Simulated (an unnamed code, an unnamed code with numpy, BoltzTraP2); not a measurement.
## Ca2SeO (invented, started as alpha-NaFeO2): electron mobility, acoustic against temperature, fitted and tested on a withheld row

System: Ca2SeO (invented, started as alpha-NaFeO2), 1 O, 1 Se and 2 Ca in the cell, space group R-3m. Cell as run: a = 6.526, b = 6.526, c = 6.526 Å, angles 32.7, 32.7, 32.7°, 4 atoms. From the study “What limits the mobility in Ca2SeO (invented, started as alpha-NaFeO2)”.

Method: DFT LDA, scalar-relativistic, plane waves, PAW (unnamed code). Settings shared by all rows: cutoff 420 eV. The relaxation-time mobilities include in-scattering, computed again from the inputs after a first pass without it. The continuum model cannot tell whether a carrier traps itself on a few atoms, as holes do in many halides and oxides. Two models stand side by side: the polaron model dresses the carrier and counts polar modes alone, while the relaxation-time model keeps the bare mass and adds acoustic and impurity scattering, so their mobilities need not agree. Hellwarth's formula also reads low where kT is well under the phonon energy, by about 3kT/2ħω. These are closed-form models on parabolic, isotropic bands, good for trends.

Models at n = N_ionised = 1e16 cm^-3; no intervalley or optical deformation scattering.

Results; the value marked ? is withheld:

| temperature (K) | electron mobility, acoustic (cm²/Vs) |
| --- | --- |
| 100 | 62000 |
| 150 | 33800 |
| 200 | 21900 |
| 300 | 11900 |
| 400 | ? |
| 500 | 5550 |
| 700 | 3350 |

What electron mobility, acoustic should the row at temperature = 400 K hold? Fit a suitable law to the other rows.

**Law.** Phonon-limited mobilities often follow a power of the temperature over a limited range, a straight line of ln μ against ln T. Only rows from 200 K up are used. In symbols, ln μ = c0 + c1 ln T, with electron mobility, acoustic in cm²/Vs.

**Fit.** Least squares on 4 rows: the means are 5.94195 for ln T and 9.0292 for ln μ; the sums about the means are Sxx = 0.916402 and Sxy = -1.37267. So c1 = Sxy/Sxx = -1.4979 and c0 = 9.0292 − c1 × 5.94195 = 17.93.

| temperature (K) | ln T | ln μ | computed | fit | computed − fit |
| --- | --- | --- | --- | --- | --- |
| 200 | 5.2983 | 9.9942 | 21900 | 21887.6 | 12.4 |
| 300 | 5.7038 | 9.3843 | 11900 | 11923.6 | -23.6 |
| 500 | 6.2146 | 8.6216 | 5550 | 5547.8 | 2.2 |
| 700 | 6.5511 | 8.1167 | 3350 | 3351.3 | -1.3 |

The exponent is c1 = -1.5, so μ goes as T^-1.5 over this range. This recovers the T^(−3/2) law that the deformation-potential formula has built in.

**Prediction.** At temperature = 400 K, ln T = 5.9915, the fit gives ln μ = 8.9553, so the law predicts 7749.1 cm²/Vs. The computed value is 7750 cm²/Vs, 0.9 above the prediction (under 0.1 % of it). The row lies between fitted rows, so this is an interpolation.

Measured cost of this study's runs, whether or not they are used above (LDA, Ca2SeO, 4 atoms), all on 2 threads of Arm Neoverse V2, shared host:

| program | run | k-mesh | cutoff | dense mesh | runs | wall time |
| --- | --- | --- | --- | --- | --- | --- |
| unnamed code | SCF | 6×6×6 | 420 eV | – | 1 | 2.6 s |
| unnamed code | cell relaxation | 6×6×6 | 420 eV | – | 1 | 13 s |
| unnamed code | cell relaxation | 9×9×9 | 420 eV | – | 2 | 18 to 23 s each |
| unnamed code | SCF, dense-mesh levels and bands, from a saved state | 9×9×9 | 420 eV | 18×18×18 | 1 | 26 s |
| unnamed code | SCF and states at listed k-points, from a saved state | 9×9×9 | 420 eV | – | 1 | 10 s |
| BoltzTraP2 | BoltzTraP2 interpolation and integration | – | – | 18×18×18 | 1 | 6 s |
| unnamed code | relaxation of atoms and states at listed k-points | 9×9×9 | 420 eV | – | 6 | 15 to 46 s each |
| unnamed code | DFPT phonons | 9×9×9 | 420 eV | – | 1 | 5.9 min |

[Hosts, paths, dates, database ids (printed as entryN), source tags and the programs' standing remarks are cut or masked in the printed files.]
